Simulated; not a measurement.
# ZrSeS (1T monolayer (Janus)): converging the G0W0 gap

How do accuracy and time trade against each other in G0W0 on ZrSeS (1T monolayer (Janus))?

Calculated with an electronic-structure code; G0W0 on PBE, plane waves, PAW; PAW set soft_1.

### 1. The structure

The cell holds 3 atoms: 1 Zr, 1 S and 1 Se. Its edges and angles: a = 3.748 Å, b = 3.748 Å, c = 29.200 Å, α = 90.0°, β = 90.0°, γ = 120.0°. Vacuum lies along c.

The structure was relaxed with PBE. The runs that relaxed it are not among those shown. The Coulomb interaction is cut off across the vacuum.

### 2. 113 empty bands, screening to 27 eV

Now the one-shot GW correction: screening in the RPA, then the self-energy of the levels asked for. This step takes PAW set soft_1 files.

Contents of input.yaml:

```yaml
crystal:
  lattice:
    - [3.7477856942, 0.0, 0.0]
    - [-1.8738928471, 3.2456776191, 0.0]
    - [0.0, 0.0, 29.2]
  atoms:
    - { symbol: Zr, position: [0.0, 0.0, 0.504270718] }
    - { symbol: S, position: [0.3333333333, 0.6666666667, 0.551681759] }
    - { symbol: Se, position: [0.6666666667, 0.3333333333, 0.448318241] }
  periodic: [true, true, false]
kpoints:
  mp_grid: { grid: [6, 6, 1] }
hamiltonian:
  xc: pbe
  pseudopotentials: { kind: paw, paw: { folder: soft_1 } }
scf:
  occupations: { method: fixed }
gw:
  n_empty_bands: 113
  ecut_chi: 27.0
  qp_bands: [v2, c2]
  qp_kpoints: band_edges
  screening: { model: contour_deformation }
```

Command:

```
dft run input.yaml --threads 4 --pin off --max-ram 17510MiB --backend cpu --events-out ev --progress --plain --runs-dir out
```

Numbers of over 12 decimals in the logs are rounded to 6 here.

The program printed:

```text
Engine: dft, aarch64-unknown-linux-gnu
Pseudopotentials: kind: paw
Pseudopotential: Zr, paw, valence charge 12, recommended cutoff 420 eV (normal), soft_1/Zr.paw
Pseudopotential: S, paw, valence charge 6, recommended cutoff 420 eV (normal), soft_1/S.paw
Pseudopotential: Se, paw, valence charge 16, recommended cutoff 420 eV (normal), soft_1/Se.paw
Functional definition: PBE
  parameter kappa = 0.804
  parameter beta = 0.066725
  exchange = pbe_x(kappa = kappa, mu = beta*pi^2/3)
  correlation = pbe_c(beta = beta)
Crystal: 3 atoms, lattice volume = 355.192 Å³
Basis set: ecut = 420 eV, 6973 PW (Γ)
Bands: 21, of which v1, the nominal top of the filled ones, is band 17 counted from 1 (16 counted from 0)
Symmetry: 6 space group operations
Space group: P3m1 (ITA 156), of the structure as read, at distance tolerance 7.1e-5 Å
k-points: 7 of 36 (time reversal used)
Non-local potential: Zr, projectors of the file, l = 0: 3, l = 1: 2, l = 2: 2, l = 3: 1
Non-local potential: S, projectors of the file, l = 0: 2, l = 1: 2, l = 2: 1
Non-local potential: Se, projectors of the file, l = 0: 2, l = 1: 2, l = 2: 3, l = 3: 1
PAW form: soft (Blöchl's): semilocal exchange-correlation on the pseudo side does not see the compensation charge
PAW one-centre angular grid: Zr, 590 points (default); XC on 64 Gauss nodes
PAW one-centre angular grid: S, 110 points (default); XC on 64 Gauss nodes
PAW one-centre angular grid: Se, 590 points (default); XC on 64 Gauss nodes
Initial density: superposition of atomic densities (neutral atoms: chi_scale 0, normalization atom)
Initial wavefunctions: pseudopotential atomic-orbital guess
Functional: x = pbe(κ = 0.804, μ = 0.219515), c = pbe(β = 0.066725)
SCF iter   1: F=—  HF=-10560.060001 eV  |F-HF|=—  |Δ(HF+E_count)|=         —  Δρ=2.04e-2  dr2=2.41e0  ethr=3.10e-3  ⟨swp⟩=7.0  Hψ=823  notcnv=0  defer=13
preconditioner: auto → none  [insulator: Δε(μ)=1.456 eV  Ē_g=8.206 eV  n_scr=16 (ndim 8)  ℏωp=7.9 eV  f_vac=0.759  ε∞_Penn≈1.9]
SCF iter   2: F=—  HF=-10559.547688 eV  |F-HF|=—  |Δ(HF+E_count)|=   5.12e-1  Δρ=1.17e-2  dr2=1.01e0  ethr=3.10e-3  ⟨swp⟩=5.3  Hψ=433  notcnv=0  defer=14
SCF iter   3: F=—  HF=-10559.439816 eV  |F-HF|=—  |Δ(HF+E_count)|=   1.08e-1  Δρ=6.59e-3  dr2=3.79e-1  ethr=2.96e-3  ⟨swp⟩=4.4  Hψ=306  notcnv=0  defer=12
SCF iter   4: F=—  HF=-10559.382199 eV  |F-HF|=—  |Δ(HF+E_count)|=   5.76e-2  Δρ=3.32e-3  dr2=4.91e-2  ethr=1.12e-3  ⟨swp⟩=2.9  Hψ=229  notcnv=0  defer=14
SCF iter   5: F=—  HF=-10559.380180 eV  |F-HF|=—  |Δ(HF+E_count)|=   2.02e-3  Δρ=7.31e-4  dr2=2.89e-3  ethr=1.44e-4  ⟨swp⟩=3.9  Hψ=287  notcnv=0  defer=14
SCF iter   6: F=—  HF=-10559.380801 eV  |F-HF|=—  |Δ(HF+E_count)|=   6.21e-4  Δρ=4.50e-4  dr2=6.67e-3  ethr=8.49e-6  ⟨swp⟩=4.4  Hψ=301  notcnv=0  defer=14
SCF iter   7: F=—  HF=-10559.380109 eV  |F-HF|=—  |Δ(HF+E_count)|=   6.91e-4  Δρ=2.00e-4  dr2=2.67e-4  ethr=8.49e-6  ⟨swp⟩=3.1  Hψ=224  notcnv=0  defer=14
SCF iter   8: F=—  HF=-10559.380082 eV  |F-HF|=—  |Δ(HF+E_count)|=   2.69e-5  Δρ=4.78e-5  dr2=1.72e-5  ethr=7.85e-7  ⟨swp⟩=3.3  Hψ=254  notcnv=0  defer=14
SCF iter   9: F=—  HF=-10559.380080 eV  |F-HF|=—  |Δ(HF+E_count)|=   2.04e-6  Δρ=1.34e-5  dr2=8.02e-7  ethr=5.06e-8  ⟨swp⟩=3.1  Hψ=274  notcnv=0  defer=12
SCF iter  10: F=—  HF=-10559.380080 eV  |F-HF|=—  |Δ(HF+E_count)|=   1.22e-7  Δρ=3.45e-6  dr2=1.79e-7  ethr=2.36e-9  ⟨swp⟩=4.1  Hψ=367  notcnv=0  defer=11
SCF iter  11: F=-10559.380080 eV  HF=-10559.380080 eV  |F-HF|=3.31e-9  |Δ(HF+E_count)|=   3.39e-8  Δρ=5.63e-7  dr2=4.21e-9  ethr=2.94e-10  ⟨swp⟩=11.4  Hψ=735  notcnv=0
SCF 1 converged in 11 iterations: F = -10559.380080 eV  dr2 = 4.21e-9
  greatest PAW one-centre occupation: 1.000 electrons in one spin orbital (limit 2), on the Se atom at site 2 (counted from 0), in its partial waves of l = 2
NSCF: frozen V_eff on 7 k-points
G₀W₀ screening: q 1/7
[... further progress lines ...]
SCF converged after 11 iterations
Free energy (F): -10559.380080 eV
Harris-Foulkes:  -10559.380080 eV  (|F-HF|=3.31e-9)
Internal energy: -10559.380080 eV  (E = F + TS)
E sigma→0 (E₀):  -10559.380080 eV
Fermi energy:    -5.878412 eV
--- Per-component energies (eV) ---
  E_band       = -1004.107821
  E_kinetic    = 531.020429
  E_local      = -53956.677486  (includes V_loc(G=0)·N_el)
  E_nonlocal   = -247.393379
  E_hartree    = 26658.234782
  E_xc         = -329.138231
  E_vxc        = -356.272968  (∫ρ·V_xc dr)
  E_paw        = -5701.804747  (= ΣΔE_a)
  E_vpaw       = -291.261706  (= ΣTr[D̂ρ^β])
  E_aug_tail   = -0.000397  (compensation charges beyond the density's cutoff)
  E_ewald      = 22486.378948
  E_smearing   = -0.000000  (= −TS)
  E_closure    = -0.000000  (closes the sum)
  Σ components = -10559.380080   (vs F -10559.380080, Δ=0.00e0)
--- Band table (eV; the first three rows and the last of 7) ---
  k-point 0: bands = [... 13 lower, -8.7206, -6.9662, -5.8784, -5.8784, -4.6224, -4.6224, -3.8056, -1.1455]
  k-point 1: bands = [... 13 lower, -8.6010, -7.3964, -6.5519, -6.4862, -4.6143, -3.8892, -3.4081, -1.9623]
  k-point 2: bands = [... 13 lower, -8.5028, -8.4833, -6.9307, -6.8857, -4.9729, -3.2601, -2.9947, -1.3137]
  k-point 6: bands = [... 13 lower, -9.1497, -8.0211, -7.8174, -7.7503, -3.9254, -3.3940, -3.1122, -1.3283]
--- G₀W₀: contour deformation, 7 samples at zero and on the imaginary axis and 2 off it, 36 q-points, 113 empty bands' worth ---
  eigenvalues of the whole cell's RPA ε∞ on this k-mesh (on a slab, of 1 + 4πα/V) = 1.1627, 4.4416, 4.4416; static W/v taken at q = 0 is 0.443670
  gw.qp_kpoints: band_edges: 5 of 7 stored k-points solved, in 1 pass; an edge of the gap read off the rows below is read off those points alone
    valence top: of the k-points left out ik 4 came nearest to being solved in a further pass, in band 17 (counted from 1, as in the quasiparticle table): it holds the edge there only if its correction is more favourable than any solved in that band by at least 0.751 eV; those differ by 0.262 eV
    conduction bottom: of the k-points left out ik 5 came nearest to being solved in a further pass, in band 18 (counted from 1, as in the quasiparticle table): it holds the edge there only if its correction is more favourable than any solved in that band by at least 0.723 eV; those differ by 0.140 eV
  `?` marks the rows in doubt; gw_qp.tsv's column doubts and the gw_qp event give each row's grounds
    ik  band        ε_KS         Σx   Σc(E_QP)       V_xc       Z   E_QP_lin       E_QP  E_QP is
     0    16     -5.8784   -17.5682     1.9483   -15.6976  0.7105    -5.8010    -5.8007  root
     0    17     -5.8784   -17.5682     1.9483   -15.6976  0.7105    -5.8010    -5.8007  root
     0    18     -4.6224   -10.4340    -4.3734   -15.8887  0.6986    -3.4254    -3.5411  root ?
     0    19     -4.6224   -10.4340    -4.3734   -15.8887  0.6986    -3.4254    -3.5411  root ?
     1    16     -6.5519   -17.0394     2.3746   -14.5795  0.6964    -6.6375    -6.6371  root
     1    17     -6.4862   -16.9685     1.7580   -15.2828  0.7018    -6.4142    -6.4139  root
     1    18     -4.6143   -10.2472    -4.1335   -15.3961  0.6996    -3.5021    -3.5989  root
     1    19     -3.8892   -10.9638    -4.4121   -16.4309  0.6817    -2.7141    -2.8341  root ?
     2    16     -6.9307   -17.2845     2.5124   -14.6828  0.6873    -7.0204    -7.0200  root
     2    17     -6.8857   -17.2836     2.1964   -15.0694  0.6949    -6.9036    -6.9036  root
     2    18     -4.9729    -9.9246    -3.8541   -14.7290  0.7042    -3.9455    -4.0225  root
     2    19     -3.2601   -10.8338    -5.1702   -17.1257  0.6671    -1.9913    -2.1384  root ?
     3    16     -7.2949   -17.1977     2.6693   -14.3821  0.6794    -7.4427    -7.4412  root
     3    17     -6.8891   -17.5442     2.4166   -15.0681  0.6956    -6.9488    -6.9486  root
     3    18     -5.1277   -10.0641    -3.6969   -14.7023  0.7052    -4.1192    -4.1865  root
     3    19     -3.0738   -10.9967    -5.5614   -17.7312  0.6661    -1.7125    -1.9007  root ?
     6    16     -7.8174   -17.4679     2.6988   -14.7131  0.6593    -7.8738    -7.8735  root
     6    17     -7.7503   -17.3695     2.9601   -14.2248  0.6701    -7.9369    -7.9349  root
     6    18     -3.9254    -9.9378    -4.9376   -15.9409  0.6853    -2.7316    -2.8599  root ?
     6    19     -3.3940   -10.7285    -4.7857   -16.5864  0.6715    -2.1936    -2.3218  root ?
```

Wall time 30 s (4 threads of Arm Neoverse V1, shared host); peak memory 1.2 GiB; 1.8 min of CPU time.

This step gave:

* bands summed: 130
* plane waves in the screening matrix: 127
* q-points in the mesh: 36
* G0W0 gap on the mesh: 1.614 eV
* k of the valence top: 0, 0, 0
* k of the conduction bottom: 0, -0.5, 0
* starting gap on the mesh: 0.7507 eV
* Z at the valence top: 0.7105
* Z at the conduction bottom: 0.7052
* least direct G0W0 gap on the computed points: 2.260 eV

The gap on the mesh goes from 0.75 eV to 1.61 eV, a correction of +0.86 eV. Between the two edge states, bare exchange in place of the xc potential would open the gap by 6.51 eV, and correlation takes back 5.65 eV.

### 3. 320 empty bands, screening to 54 eV

Another rung: the empty bands reach about as high as the screening cutoff, so the two stay in balance.

input.yaml: that of step 2 with these lines changed.

```diff
@@ -18,4 +18,4 @@
 gw:
-  n_empty_bands: 113
-  ecut_chi: 27.0
+  n_empty_bands: 320
+  ecut_chi: 54.0
   qp_bands: [v2, c2]
```

The program printed:

```text
[...]
Crystal: 3 atoms, lattice volume = 355.192 Å³
Basis set: ecut = 420 eV, 6973 PW (Γ)
Bands: 21, of which v1, the nominal top of the filled ones, is band 17 counted from 1 (16 counted from 0)
Symmetry: 6 space group operations
[...]
k-points: 7 of 36 (time reversal used)
[...]
SCF iter   1: F=—  HF=-10560.060001 eV  |F-HF|=—  |Δ(HF+E_count)|=         —  Δρ=2.04e-2  dr2=2.41e0  ethr=3.10e-3  ⟨swp⟩=7.0  Hψ=823  notcnv=0  defer=13
[...]
SCF iter  11: F=-10559.380080 eV  HF=-10559.380080 eV  |F-HF|=3.31e-9  |Δ(HF+E_count)|=   3.39e-8  Δρ=5.63e-7  dr2=4.21e-9  ethr=2.94e-10  ⟨swp⟩=11.4  Hψ=735  notcnv=0
SCF 1 converged in 11 iterations: F = -10559.380080 eV  dr2 = 4.21e-9
[...]
NSCF: frozen V_eff on 7 k-points
G₀W₀ screening: q 1/7
[... further progress lines ...]
SCF converged after 11 iterations
Free energy (F): -10559.380080 eV
[...]
Internal energy: -10559.380080 eV  (E = F + TS)
E sigma→0 (E₀):  -10559.380080 eV
Fermi energy:    -5.878412 eV
[...]
--- Band table (eV; the first three rows and the last of 7) ---
  k-point 0: bands = [... 13 lower, -8.7206, -6.9662, -5.8784, -5.8784, -4.6224, -4.6224, -3.8056, -1.1455]
  k-point 1: bands = [... 13 lower, -8.6010, -7.3964, -6.5519, -6.4862, -4.6143, -3.8892, -3.4081, -1.9623]
  k-point 2: bands = [... 13 lower, -8.5028, -8.4833, -6.9307, -6.8857, -4.9729, -3.2601, -2.9947, -1.3137]
  k-point 6: bands = [... 13 lower, -9.1497, -8.0211, -7.8174, -7.7503, -3.9254, -3.3940, -3.1122, -1.3283]
[...]
bands read: the sum over 337 bands ends inside a degenerate multiplet in 1 slot, whose members it reads at an even weight; the widest, k=0: bands 337 to 338 (counted from 1) at 1/2 each
[...]
0    16     -5.8784   -17.5682     1.6463   -15.6976  0.7012    -6.1052    -6.1027  root
     0    17     -5.8784   -17.5682     1.6463   -15.6976  0.7012    -6.1052    -6.1027  root
     0    18     -4.6224   -10.4340    -4.6801   -15.8887  0.6909    -3.8014    -3.8478  root
     0    19     -4.6224   -10.4340    -4.6801   -15.8887  0.6909    -3.8014    -3.8478  root
     1    16     -6.5519   -17.0394     2.1211   -14.5795  0.6875    -6.8976    -6.8905  root
     1    17     -6.4862   -16.9685     1.4643   -15.2828  0.6932    -6.7105    -6.7076  root
     1    18     -4.6143   -10.2472    -4.4330   -15.3961  0.6918    -3.8564    -3.8984  root
     1    19     -3.8892   -10.9638    -4.7218   -16.4309  0.6726    -3.0977    -3.1439  root
[...]
6    16     -7.8174   -17.4679     2.4604   -14.7131  0.6499    -8.1203    -8.1119  root
     6    17     -7.7503   -17.3695     2.7427   -14.2248  0.6616    -8.1642    -8.1523  root
     6    18     -3.9254    -9.9378    -5.2426   -15.9409  0.6775    -3.1147    -3.1648  root
     6    19     -3.3940   -10.7285    -5.0919   -16.5864  0.6630    -2.5781    -2.6279  root
```

Elapsed: 2.3 min, on 4 threads; peak memory 3.1 GiB.

This step gave:

```yaml
bands_summed: 337
plane_waves_in_the_screening_matrix: 311
q_points_in_the_mesh: 36
g0w0_gap_on_the_mesh: 1.630 eV
k_of_the_valence_top: 0, 0, 0
k_of_the_conduction_bottom: 0, -0.5, 0
starting_gap_on_the_mesh: 0.7507 eV
z_at_the_valence_top: 0.7012
z_at_the_conduction_bottom: 0.6975
least_direct_g0w0_gap_on_the_computed_points: 2.255 eV
```

Against the run with 6×6×1 mesh, 113 empty bands, screening to 27 eV, PAW set soft_1 files, the gap moves by +0.016 eV.

### 4. 688 empty bands, screening to 90 eV

input.yaml: that of step 3 with these lines changed.

```diff
@@ -17,5 +17,6 @@
   occupations: { method: fixed }
+  convergence: { dr2_threshold: 1.0e-10 }
 gw:
-  n_empty_bands: 320
-  ecut_chi: 54.0
+  n_empty_bands: 688
+  ecut_chi: 90.0
   qp_bands: [v2, c2]
```

The program printed:

```text
[...]
Crystal: 3 atoms, lattice volume = 355.192 Å³
Basis set: ecut = 420 eV, 6973 PW (Γ)
Bands: 21, of which v1, the nominal top of the filled ones, is band 17 counted from 1 (16 counted from 0)
Symmetry: 6 space group operations
[...]
k-points: 7 of 36 (time reversal used)
[...]
1    19     -3.8893   -10.9638    -4.8999   -16.4309  0.6683    -3.2986    -3.3220  root
[...]
6    16     -7.8175   -17.4679     2.2778   -14.7131  0.6451    -8.3160    -8.2946  root
     6    17     -7.7504   -17.3695     2.5709   -14.2248  0.6576    -8.3509    -8.3242  root
     6    18     -3.9255    -9.9378    -5.3979   -15.9409  0.6745    -3.2908    -3.3202  root
     6    19     -3.3941   -10.7285    -5.2705   -16.5864  0.6576    -2.7805    -2.8066  root
[key lines of the parts left out:]
SCF converged after 13 iterations
Free energy (F): -10559.380080 eV
Fermi energy:    -5.878483 eV
```

It took 11 min on 4 threads; peak memory 8.4 GiB.

This step gave:

- bands summed: 705
- plane waves in the screening matrix: 651
- G0W0 gap on the mesh: 1.723 eV
- k of the valence top: 0, 0, 0
- k of the conduction bottom: 0, -0.5, 0
- starting gap on the mesh: 0.7507 eV
- least direct G0W0 gap on the computed points: 2.337 eV

Against the run with 6×6×1 mesh, 320 empty bands, screening to 54 eV, PAW set soft_1 files, the gap moves by +0.09 eV.

(Part 1 of 2 ends here.)

[Paths, hosts, dates, memory and timing lines, banners, echoed tables and standing remarks are left out of the program output.]

[Logs are printed without paths, hosts, clocks, repeated set-up lines and the standing remarks that a program may print on its own settings, such as how far it seeks lower states.]

[Runs of the session that timed out or met a known fault of the program may be left out.]

[Cells called generated may have been cut or substituted from an entry of the Crystallography Open Database or the Materials Project.]

[Hosts, paths, dates, database ids (printed as entryN), source tags and the programs' standing remarks are cut or masked in the printed files.]
